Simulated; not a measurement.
## From PBE to G0W0: WS2/WSe2 (heterobilayer)

Aim: the quasiparticle gap of WS2/WSe2 (heterobilayer), starting from PBE.

Program: an electronic-structure code. Level of theory: PBE, then G0W0 on it, plane waves, PAW. Results are calculated unless marked as measured.

**1. The starting structure**

The cell holds 6 atoms: 2 W, 2 S and 2 Se. Its edges and angles: a = 3.252 Å, b = 3.252 Å, c = 46.300 Å, α = 90.0°, β = 90.0°, γ = 120.0°. Regions: layer 1 (WS2), 3 atoms (1 W and 2 S); layer 2 (WSe2), 3 atoms (1 W and 2 Se). Vacuum lies along c.

The start is a generated structure, not a measured one. In the band run's own cell and settings the largest force is 0.12 eV/Å. Spin-orbit coupling is left out unless a step names it. The default PAW set here is soft_2. Its files were made with PBE. The Coulomb interaction is cut off across the vacuum.

**2. Relaxing the structure**

The structure is relaxed first.

This step: DFT, PBE-D3(BJ), plane waves, PAW.

input.yaml

```yaml
crystal:
  lattice:
    - [3.2525, 0.0, 0.0]
    - [-1.62625, 2.8167476258, 0.0]
    - [0.0, 0.0, 46.3]
  atoms:
    - { symbol: W, position: [0.3333333333, 0.6666666667, 0.4309935205] }
    - { symbol: S, position: [0.6666666667, 0.3333333333, 0.4649028078] }
    - { symbol: S, position: [0.6666666667, 0.3333333333, 0.3970842333] }
    - { symbol: W, position: [0.6666666667, 0.3333333333, 0.5668466523] }
    - { symbol: Se, position: [0.0, 0.0, 0.6029157667] }
    - { symbol: Se, position: [0.0, 0.0, 0.5307775378] }
  periodic: [true, true, false]
kpoints:
  mp_grid: { grid: [9, 9, 1] }
hamiltonian:
  xc: pbe
  dispersion: d3bj
scf:
  occupations: { method: fermi_dirac, width: 0.02 }
relax:
  f_tol: 0.01
  max_steps: 100
  cell: {}
```

Started as:

```
$ dft run input.yaml --threads 3 --pin off --max-ram 92160MiB --backend cuda --events-out ev --progress --plain --runs-dir out --devices 1 --max-vram 13GiB  # rebuilt from the run's record
```

Numbers of over 12 decimals in the logs are rounded to 6 here.

Output:

```text
GPUs: using 1 of 1 available (devices: 1).
Engine: dft, x86_64-unknown-linux-gnu
Pseudopotentials: kind: paw
Pseudopotential: W, paw, valence charge 14, recommended cutoff 420 eV (normal), W.paw
Pseudopotential: S, paw, valence charge 6, recommended cutoff 420 eV (normal), S.paw
Pseudopotential: Se, paw, valence charge 16, recommended cutoff 420 eV (normal), Se.paw
Functional definition: PBE
  parameter kappa = 0.804
  parameter beta = 0.066725
  exchange = pbe_x(kappa = kappa, mu = beta*pi^2/3)
  correlation = pbe_c(beta = beta)
device memory: the entry about to start is reckoned to put 4.6 GiB on a device that reports 44.1 GiB free (of which the cap on the GPU budget leaves the run 13.0 GiB)
GPU FFT provider: cuFFT
GPU libraries: cuBLAS 13.8.2, cuFFT 12.4.0, cuSOLVER 12.3.4
Crystal: 6 atoms, lattice volume = 424.176 Å³
Basis set: ecut = 420 eV, 8435 PW (Γ), exchange–correlation on 48×48×640 points (8 copies of the dense FFT grid, shifted against one another)
Bands: 44, of which v1, the nominal top of the filled ones, is band 36 counted from 1 (35 counted from 0)
Symmetry: 6 space group operations
Space group: P3m1 (ITA 156), of the structure as read, at distance tolerance 7.5e-5 Å
k-points: 12 of 81 (time reversal used)
Non-local potential: W, projectors of the file, l = 0: 3, l = 1: 2, l = 2: 2, l = 3: 1
Non-local potential: S, projectors of the file, l = 0: 2, l = 1: 2, l = 2: 2
Non-local potential: Se, projectors of the file, l = 0: 2, l = 1: 2, l = 2: 3, l = 3: 1
PAW form: soft (Blöchl's): semilocal exchange-correlation on the pseudo side does not see the compensation charge
PAW one-centre angular grid: W, 590 points (default); XC on 64 Gauss nodes
PAW one-centre angular grid: S, 110 points (default); XC on 64 Gauss nodes
PAW one-centre angular grid: Se, 590 points (default); XC on 64 Gauss nodes
Initial density: superposition of atomic densities (neutral atoms: chi_scale 0, normalization atom), corrected by the library's trained network
Initial wavefunctions: pseudopotential atomic-orbital guess
GPU buffer pool allocated for 184320 grid points (all kernels)
GPU transforms: local potential and band sums: pruned to the plane-wave sphere, on 24×24×320
Functional: x = pbe(κ = 0.804, μ = 0.219515), c = pbe(β = 0.066725)
SCF iter   1: F=—  HF=-33518.195862 eV  |F-HF|=—  |Δ(HF+E_count)|=         —  Δρ=2.56e-3  dr2=3.77e-2  ethr=1.77e-3  ⟨swp⟩=14.4  Hψ=3334  notcnv=0  defer=1
preconditioner: auto → Resta (q_TF=auto, 2.030 Å⁻¹)  ε∞=2.6  [insulator: Δε(μ)=1.013 eV  Ē_g=8.466 eV  σ=0.020 eV  W_gap=1.00  n_scr=28 (ndim 8)  ℏωp=10.8 eV  f_vac=0.716  D(μ)=0.00/eV (n_scr^D=0)  ε∞_Penn≈2.6  vacuum switching on, ρ_ref=5.2e-3 e/Å³]
SCF iter   2: F=—  HF=-33518.208122 eV  |F-HF|=—  |Δ(HF+E_count)|=   1.23e-2  Δρ=1.66e-3  dr2=5.08e-2  ethr=5.24e-5  ⟨swp⟩=4.4  Hψ=1413  notcnv=0  defer=18
SCF iter   3: F=—  HF=-33518.206202 eV  |F-HF|=—  |Δ(HF+E_count)|=   1.92e-3  Δρ=1.02e-3  dr2=5.09e-3  ethr=5.24e-5  ⟨swp⟩=3.8  Hψ=854  notcnv=0  defer=18
SCF iter   4: F=—  HF=-33518.208669 eV  |F-HF|=—  |Δ(HF+E_count)|=   2.47e-3  Δρ=4.87e-4  dr2=2.65e-3  ethr=7.06e-6  ⟨swp⟩=3.2  Hψ=1004  notcnv=0  defer=18
SCF iter   5: F=—  HF=-33518.208693 eV  |F-HF|=—  |Δ(HF+E_count)|=   2.39e-5  Δρ=1.04e-4  dr2=5.65e-5  ethr=3.68e-6  ⟨swp⟩=2.2  Hψ=670  notcnv=0  defer=18
SCF iter   6: F=—  HF=-33518.208798 eV  |F-HF|=—  |Δ(HF+E_count)|=   1.04e-4  Δρ=5.83e-5  dr2=4.11e-5  ethr=7.85e-8  ⟨swp⟩=3.2  Hψ=1112  notcnv=0  defer=18
SCF iter   7: F=—  HF=-33518.208798 eV  |F-HF|=—  |Δ(HF+E_count)|=   7.33e-7  Δρ=2.25e-5  dr2=4.19e-6  ethr=5.71e-8  ⟨swp⟩=2.9  Hψ=724  notcnv=0  defer=18
SCF iter   8: F=—  HF=-33518.208800 eV  |F-HF|=—  |Δ(HF+E_count)|=   1.47e-6  Δρ=7.02e-6  dr2=2.88e-7  ethr=5.82e-9  ⟨swp⟩=3.5  Hψ=1051  notcnv=0  defer=18
SCF iter   9: F=—  HF=-33518.208800 eV  |F-HF|=—  |Δ(HF+E_count)|=   3.53e-7  Δρ=3.77e-6  dr2=1.81e-7  ethr=1.39e-10  ⟨swp⟩=7.8  Hψ=2529  notcnv=0
SCF iter  10: F=-33518.208800 eV  HF=-33518.208800 eV  |F-HF|=2.96e-8  |Δ(HF+E_count)|=   7.45e-8  Δρ=2.12e-6  dr2=5.61e-8  ethr=1.39e-10  ⟨swp⟩=4.8  Hψ=2362  notcnv=0
SCF 1 converged in 10 iterations: F = -33518.208800 eV  dr2 = 5.61e-8
  greatest PAW one-centre occupation: 1.000 electrons in one spin orbital (limit 2), on the Se atom at site 5 (counted from 0), in its partial waves of l = 2
relax step   1: F+E_penalty+E_count = -33518.20880013 eV  Δ(F+E_penalty+E_count) = +0.000e0 eV  max|allowed force component| = 4.974e-1 eV/Å  Δτ_max = 0.0000 Å  P = -3.318 N/m  Ω = 424.176 Å³  fix = [c, alpha, beta]  reactions: c -0.000 N/m  (10 SCF iters, dr2 threshold 1.00e-7 eV, accepted)
[...]
relax step   2: F+E_penalty+E_count = -33518.20342980 eV  Δ(F+E_penalty+E_count) = +5.370e-3 eV  max|allowed force component| = 7.707e-1 eV/Å  Δτ_max = 0.1941 Å  P = +2.054 N/m  Ω = 407.842 Å³  energy of the carried Pulay correction = +7.801e-4 eV  fix = [c, alpha, beta]  (10 SCF iters, dr2 threshold 6.00e-7 eV, rejected (line search))
[...]
relax step   3: F+E_penalty+E_count = -33518.25501170 eV  Δ(F+E_penalty+E_count) = -4.621e-2 eV  max|allowed force component| = 1.176e-1 eV/Å  Δτ_max = 0.0591 Å  P = -0.390 N/m  Ω = 415.610 Å³  energy of the carried Pulay correction = +4.053e-4 eV  fix = [c, alpha, beta]  reactions: c -0.000 N/m  (17 SCF iters, accepted)
[...]
relax step   4: F+E_penalty+E_count = -33518.25636580 eV  Δ(F+E_penalty+E_count) = -1.354e-3 eV  max|allowed force component| = 8.039e-2 eV/Å  Δτ_max = 0.0135 Å  P = -0.272 N/m  Ω = 415.547 Å³  energy of the carried Pulay correction = +4.083e-4 eV  fix = [c, alpha, beta]  reactions: c -0.000 N/m  (8 SCF iters, dr2 threshold 6.00e-7 eV, accepted)
[...]
relax step   5: F+E_penalty+E_count = -33518.25824497 eV  Δ(F+E_penalty+E_count) = -1.879e-3 eV  max|allowed force component| = 9.728e-3 eV/Å  Δτ_max = 0.0538 Å  P = +0.028 N/m  Ω = 415.405 Å³  energy of the carried Pulay correction = +4.151e-4 eV  fix = [c, alpha, beta]  reactions: c +0.000 N/m  (9 SCF iters, dr2 threshold 4.04e-7 eV, accepted)
[...]
relax step   6: F+E_penalty+E_count = -33518.25783025 eV  Δ(F+E_penalty+E_count) = +4.147e-4 eV  max|allowed force component| = 9.529e-3 eV/Å  Δτ_max = 0.0000 Å  P = +0.028 N/m  Ω = 415.405 Å³  fix = [c, alpha, beta]  reactions: c +0.000 N/m  stress off target by 2.79e-2 N/m on what of the cell is left free  SCF on the basis re-selected at this cell (its energy is not comparable with the rows above)  (9 SCF iters)
basis re-selected at this cell: Δ(F+E_penalty+E_count) = +4.147e-4 eV, ΔP = +0.000 N/m vs the last step (what re-selecting the basis moved, of the pressure what is left beyond the Pulay correction that the steps carried, after the strain that the cell walked since its last selection, with what the two solves' SCF thresholds leave and, on support functions, any second-order correction that the steps lacked; it is no m [...]
SCF converged after 9 iterations
Free energy (F): -33518.257830 eV
Harris-Foulkes:  -33518.257830 eV  (|F-HF|=0.00e0)
Internal energy: -33518.257830 eV  (E = F + TS)
E sigma→0 (E₀):  -33518.257830 eV
Fermi energy:    -4.545401 eV
--- Per-component energies (eV) ---
  E_band       = -2279.180880
  E_kinetic    = 1356.209314
  E_local      = -415780.529609  (includes V_loc(G=0)·N_el)
  E_nonlocal   = -1132.660023
  E_hartree    = 206976.344876
  E_xc         = -938.880420
  E_vxc        = -852.067008  (∫ρ·V_xc dr)
  E_paw        = -22148.552900  (= ΣΔE_a)
  E_vpaw       = 177.177626  (= ΣTr[D̂ρ^β])
  E_aug_tail   = -0.001319  (compensation charges beyond the density's cutoff)
  E_ewald      = 198152.145621
  E_disp       = -2.333370  (pairwise vdW)
  E_smearing   = -0.000000  (= −TS)
  E_closure    = -0.000000  (closes the sum)
  Σ components = -33518.257830   (vs F -33518.257830, Δ=0.00e0)
--- Forces (eV/Å), atoms counted from 1 ---
  atom   1  W     -0.00000000     0.00000000     0.00455508
  atom   2  S      0.00000000     0.00000000    -0.00470792
  atom   3  S      0.00000000    -0.00000000    -0.00888675
  atom   4  W      0.00000000     0.00000000     0.00775209
  atom   5  Se     0.00000000     0.00000000    -0.00824145
  atom   6  Se     0.00000000     0.00000000     0.00952853
  max |Σ_I F_I| component: 4.14e-7 eV/Å
--- 2D stress c σ (N/m, compression-positive) ---
        0.027881       0.000000       0.000000
        0.000000       0.027881       0.000000
        0.000000       0.000000       0.000000
  P = ½ c Tr σ = 0.0279 N/m
--- Band table (eV; the first three rows and the last of 12) ---
  k-point 0: bands = [... 32 lower, -6.0506, -6.0506, -5.8583, -5.0492, -2.8993, -2.8993, -2.6965, -2.6965, ... 4 higher]
  k-point 1: bands = [... 32 lower, -6.3773, -6.1663, -5.8798, -5.3308, -3.0330, -2.9604, -2.8706, -2.5488, ... 4 higher]
  k-point 2: bands = [... 32 lower, -6.6620, -6.5371, -6.2757, -6.0104, -3.4468, -3.1574, -3.0283, -2.6430, ... 4 higher]
  k-point 11: bands = [... 32 lower, -7.8744, -7.6749, -5.6904, -5.0814, -4.0345, -3.1135, -2.5171, -2.3530, ... 4 higher]
--- Relaxed structure (5 steps of the walk, 4 accepted, 1 SCFs on fresh bases) ---
  F+E_penalty+E_count = -33518.25783025 eV   max|allowed force component| = 9.529e-3 eV/Å   (the final SCF, on the basis selected at the relaxed cell)
  cell:  # Å, volume = 415.4051 Å³
    - [3.218697, 0, 0]
    - [-1.609349, 2.787473, 0]
    - [0, 0, 46.3]
  atoms:
    - { symbol: W, position: [0.333333, 0.666667, 0.432039] }
    - { symbol: S, position: [0.666667, 0.333333, 0.465554] }
    - { symbol: S, position: [0.666667, 0.333333, 0.398458] }
    - { symbol: W, position: [0.666667, 0.333333, 0.565809] }
    - { symbol: Se, position: [-3.102602605911355e-17, -1.2335811382928866e-17, 0.602739] }
    - { symbol: Se, position: [-3.2794636056085536e-17, -1.2335811382928866e-17, 0.528922] }
```

Elapsed: 17 s, on 1 × NVIDIA H100 80GB HBM3 (shared by 6 runs) with 3 threads of AMD EPYC 7R13 (Zen 3), shared host; peak memory 1.1 GiB.

Step by step:

| step | energy less that of the first step (eV) | largest force component (eV/Å) | volume (Å³) |
| --- | --- | --- | --- |
| 1 | 0.0000 | 0.4974 | 424.18 |
| 2 | 0.0054 | 0.7707 | 407.84 |
| 3 | -0.0462 | 0.1176 | 415.61 |
| 4 | -0.0476 | 0.0804 | 415.55 |
| 5 | -0.0494 | 0.0097 | 415.41 |
| 6* | -0.0490 | 0.0095 | 415.41 |

Relaxation steps marked * repeat the geometry before them on a plane-wave basis chosen anew for their cell, so energy and pressure can jump there. Relaxation step 2 was tried and not accepted.

The run keeps the 6 symmetry operations that it works with, so distortions that break them were not tested.

| cell as run | before | after | change |
| --- | --- | --- | --- |
| a (Å) | 3.252 | 3.219 | -1.0 % |
| b (Å) | 3.252 | 3.219 | -1.0 % |

The atoms that moved most (Å, along periodic axes as changes of fractional coordinates times the final cell, across vacuum about the mean position):

| atom | dx | dy | dz | length |
| --- | --- | --- | --- | --- |
| Se6 | 0.000 | 0.000 | -0.086 | 0.086 |
| S3 | 0.000 | 0.000 | 0.064 | 0.064 |
| W1 | 0.000 | 0.000 | 0.048 | 0.048 |
| W4 | 0.000 | 0.000 | -0.048 | 0.048 |
| S2 | 0.000 | 0.000 | 0.030 | 0.030 |
| Se5 | 0.000 | 0.000 | -0.008 | 0.008 |

The relaxed structure:

```cif
data_structure
_symmetry_space_group_name_H-M 'P 1'
_symmetry_Int_Tables_number 1
_cell_length_a 3.2187
_cell_length_b 3.2187
_cell_length_c 46.3000
_cell_angle_alpha 90.000
_cell_angle_beta 90.000
_cell_angle_gamma 120.000
_cell_volume 415.41
loop_
_atom_site_label
_atom_site_type_symbol
_atom_site_fract_x
_atom_site_fract_y
_atom_site_fract_z
_atom_site_occupancy
W1 W 0.33333 0.66667 0.43204 1
S2 S 0.66667 0.33333 0.46555 1
S3 S 0.66667 0.33333 0.39846 1
W4 W 0.66667 0.33333 0.56581 1
Se5 Se 0.00000 0.00000 0.60274 1
Se6 Se 0.00000 0.00000 0.52892 1
```

The program's warnings for this run: band table not solved further.

**3. Bands along the symmetry lines**

Levels along a band path and on the mesh show where this functional puts the band edges.

This step: DFT, PBE, plane waves, PAW.

The cell differs from the one that the last finished run ended in (c 46.300 → 42.100 Å).

input.yaml

```yaml
crystal:
  lattice:
    - [3.2186971181, 0.0, 0.0]
    - [-1.6093485591, 2.7874734714, 0.0]
    - [0.0, 0.0, 42.1]
  atoms:
    - { symbol: W, position: [0.3333333333, 0.6666666667, 0.424600387] }
    - { symbol: S, position: [0.6666666667, 0.3333333333, 0.4614592014] }
    - { symbol: S, position: [0.6666666667, 0.3333333333, 0.3876700967] }
    - { symbol: W, position: [0.6666666667, 0.3333333333, 0.571715632] }
    - { symbol: Se, position: [0.0, 0.0, 0.6123299033] }
    - { symbol: Se, position: [0.0, 0.0, 0.5311489158] }
  periodic: [true, true, false]
kpoints:
  mp_grid: { grid: [9, 9, 1] }
  band_path:
    path:
      - [0, 0, 0]
      - [0.5, 0, 0]
      - [0.3333333333333, 0.3333333333333, 0]
      - [0, 0, 0]
    npoints: 10
hamiltonian:
  xc: pbe
scf:
  occupations: { method: fermi_dirac, width: 0.02 }
  n_extra_bands: 6
output:
  eigenvalues: true
  forces: true
  stress: true
  write_density: true
  write_potential: true
  elf: true
  volumetric_format: npy
```

Output:

```text
[...]
GPUs: using 1 of 1 available (devices: 1).
[...]
GPU FFT provider: cuFFT
GPU libraries: cuBLAS 13.8.2, cuFFT 12.4.0, cuSOLVER 12.3.4
Crystal: 6 atoms, lattice volume = 377.723 Å³
Basis set: ecut = 420 eV, 7497 PW (Γ), exchange–correlation on 48×48×576 points (8 copies of the dense FFT grid, shifted against one another)
Bands: 42, of which v1, the nominal top of the filled ones, is band 36 counted from 1 (35 counted from 0)
Symmetry: 6 space group operations
[...]
k-points: 12 of 81 (time reversal used)
[...]
GPU buffer pool allocated for 165888 grid points (all kernels)
[...]
SCF iter   1: F=—  HF=-33515.912907 eV  |F-HF|=—  |Δ(HF+E_count)|=         —  Δρ=2.83e-3  dr2=5.25e-2  ethr=1.77e-3  ⟨swp⟩=13.9  Hψ=3064  notcnv=0
[...]
SCF iter  10: F=-33515.924462 eV  HF=-33515.924462 eV  |F-HF|=3.22e-8  |Δ(HF+E_count)|=   5.08e-8  Δρ=1.88e-6  dr2=2.37e-8  ethr=1.39e-10  ⟨swp⟩=24.8  Hψ=6100  notcnv=0
SCF 1 converged in 10 iterations: F = -33515.924462 eV  dr2 = 2.37e-8
[...]
NSCF: frozen V_eff on 31 k-points
WARN: The output density's exchange-correlation potential varies sharply where the density is thin. Do not read a vacuum level from v_tot or v_xc, or from such a field of the output density. On a cell that repeats whose density bears no net charge and no dipole along the vacuum's axis use v_es (v_loc + v_h of the components); under efield.dipole_correction with no amplitude use v_es + v_field, which holds any externa [...]
SCF converged after 10 iterations
Free energy (F): -33515.924462 eV
[...]
Internal energy: -33515.924462 eV  (E = F + TS)
E sigma→0 (E₀):  -33515.924462 eV
Fermi energy:    -4.545848 eV
[...]
--- Forces (eV/Å), atoms counted from 1 ---
  atom   1  W     -0.00000000    -0.00000000    -0.08830372
  atom   2  S      0.00000000     0.00000000    -0.02901037
  atom   3  S      0.00000000     0.00000000    -0.12102966
  atom   4  W     -0.00000000    -0.00000000     0.08461650
  atom   5  Se     0.00000000    -0.00000000     0.12397924
  atom   6  Se     0.00000000     0.00000000     0.02973568
  max |Σ_I F_I| component: 1.23e-5 eV/Å
--- 2D stress c σ (N/m, compression-positive) ---
        4.345633      -0.000000       0.000000
       -0.000000       4.345633       0.000000
        0.000000       0.000000       0.000000
  P = ½ c Tr σ = 4.3456 N/m
--- Band table (eV; the first three rows and the last of 12) ---
  k-point 0: bands = [... 32 lower, -6.0511, -6.0511, -5.8587, -5.0497, -2.8998, -2.8998, -2.6970, -2.6970, ... 2 higher]
  k-point 1: bands = [... 32 lower, -6.3778, -6.1667, -5.8802, -5.3312, -3.0334, -2.9609, -2.8710, -2.5493, ... 2 higher]
  k-point 2: bands = [... 32 lower, -6.6625, -6.5376, -6.2761, -6.0108, -3.4473, -3.1579, -3.0287, -2.6434, ... 2 higher]
  k-point 11: bands = [... 32 lower, -7.8749, -7.6753, -5.6908, -5.0818, -4.0349, -3.1139, -2.5175, -2.3534, ... 2 higher]
```

The job ended after 10 s (1 × NVIDIA H100 80GB HBM3 (shared by 6 runs) with 3 threads; peak memory 1.1 GiB; 14 s of CPU time).

This step gave:

* filled bands: 36
* gap: 1.015 eV
* valence top at: Γ
* conduction bottom at: K
* least direct gap: 1.047 eV
* cell height: 42.1 Å
* thickness between outer atoms: 9.458 Å
* ionisation potential (top face): 4.959 eV
* electron affinity (top face): 3.944 eV

Over mesh and path the gap is 1.015 eV, from k = Γ to k = (0.333, 0.333, 0.000). The least direct gap found is 1.047 eV, at k = (0.333, 0.333, 0.000). The program's warnings for this run: xc potential rough in thin density.

Electronic bands along the path, in eV, zero at the top of the highest nominally filled band:

| point | band 33 | band 34 | band 35 | band 36 | band 37 | band 38 | band 39 | band 40 |
| --- | --- | --- | --- | --- | --- | --- | --- | --- |
| Γ | -1.00 | -1.00 | -0.81 | 0.00 | 2.15 | 2.15 | 2.35 | 2.35 |
| halfway | -1.76 | -1.40 | -1.35 | -1.11 | 1.59 | 1.85 | 2.04 | 2.51 |
| M | -2.03 | -1.52 | -1.12 | -0.72 | 2.06 | 2.53 | 2.74 | 2.77 |
| halfway | -2.63 | -2.41 | -1.07 | -0.39 | 1.74 | 2.41 | 2.80 | 3.05 |
| K | -2.83 | -2.63 | -0.64 | -0.03 | 1.01 | 1.94 | 2.53 | 2.70 |
| halfway | -1.89 | -1.47 | -1.40 | -0.80 | 1.32 | 1.65 | 2.13 | 2.32 |
| Γ | -1.00 | -1.00 | -0.81 | 0.00 | 2.15 | 2.15 | 2.35 | 2.35 |

Electrostatic potential energy in the ca plane at fractional y = 0.333, with atoms of S and W within 0.2 Å of it. With pseudopotentials it is smooth inside the atoms' cores, unlike the true potential.

Values in eV, 5 rows by 16 columns, each cell a mean:
```
  0   0   0   0   0   0  -8 -30 -11 -10 -30  -9  -2  -5 -24 -37
  0   0   0   0   0   0 -16 -40 -15 -14 -40 -18  -1  -3 -35 -48
  0   0   0   0   0   0  -8 -31 -11 -11 -31  -9  -2  -5 -24 -38
  0   0   0   0   0   0  -1  -5 -14 -15  -5  -2  -3 -13  -8  -9
  0   0   0   0   0   0  -1  -5 -14 -15  -5  -2  -4 -13  -8  -8
```
Columns run along c (16.0 Å, from fractional 0.22 to 0.60 of the cell; values clipped at the 3rd and 97th percentile), rows up along a (3.2 Å). Atoms in or near the plane, at fractional coordinates: S at (0.46, 0.67), S at (0.39, 0.67), W at (0.57, 0.67).

Valence density in the ca plane at fractional y = 0.333, with atoms of S and W within 0.2 Å of it. It is the smooth field of the valence electrons, not physical close to the nuclei.

Values in e/Å³, 5 rows by 16 columns, each cell a mean:
```
0.0 0.0 0.0 0.0 0.0 0.0 0.3 0.9 0.5 0.5 0.9 0.4 0.1 0.3 1.2 2.4
0.0 0.0 0.0 0.0 0.0 0.0 0.6 0.7 0.6 0.6 0.7 0.7 0.1 0.2 2.6 4.4
0.0 0.0 0.0 0.0 0.0 0.0 0.4 0.9 0.5 0.5 0.9 0.4 0.1 0.2 1.2 2.5
0.0 0.0 0.0 0.0 0.0 0.0 0.1 0.3 0.5 0.5 0.3 0.1 0.2 0.5 0.4 0.4
0.0 0.0 0.0 0.0 0.0 0.0 0.1 0.3 0.5 0.5 0.3 0.1 0.2 0.5 0.4 0.3
```
Columns run along c (16.0 Å, from fractional 0.22 to 0.60 of the cell), rows up along a (3.2 Å). Atoms in or near the plane, at fractional coordinates: S at (0.46, 0.67), S at (0.39, 0.67), W at (0.57, 0.67).

(Continued in part 2 of 2.)

[Paths, hosts, dates, memory and timing lines, banners, echoed tables and standing remarks are left out of the program output.]

[Logs are printed without paths, hosts, clocks, repeated set-up lines and the standing remarks that a program may print on its own settings, such as how far it seeks lower states.]

[Runs of the session that timed out or met a known fault of the program may be left out.]

[Cells called generated may have been cut or substituted from an entry of the Crystallography Open Database or the Materials Project.]

[Hosts, paths, dates, database ids (printed as entryN), source tags and the programs' standing remarks are cut or masked in the printed files.]
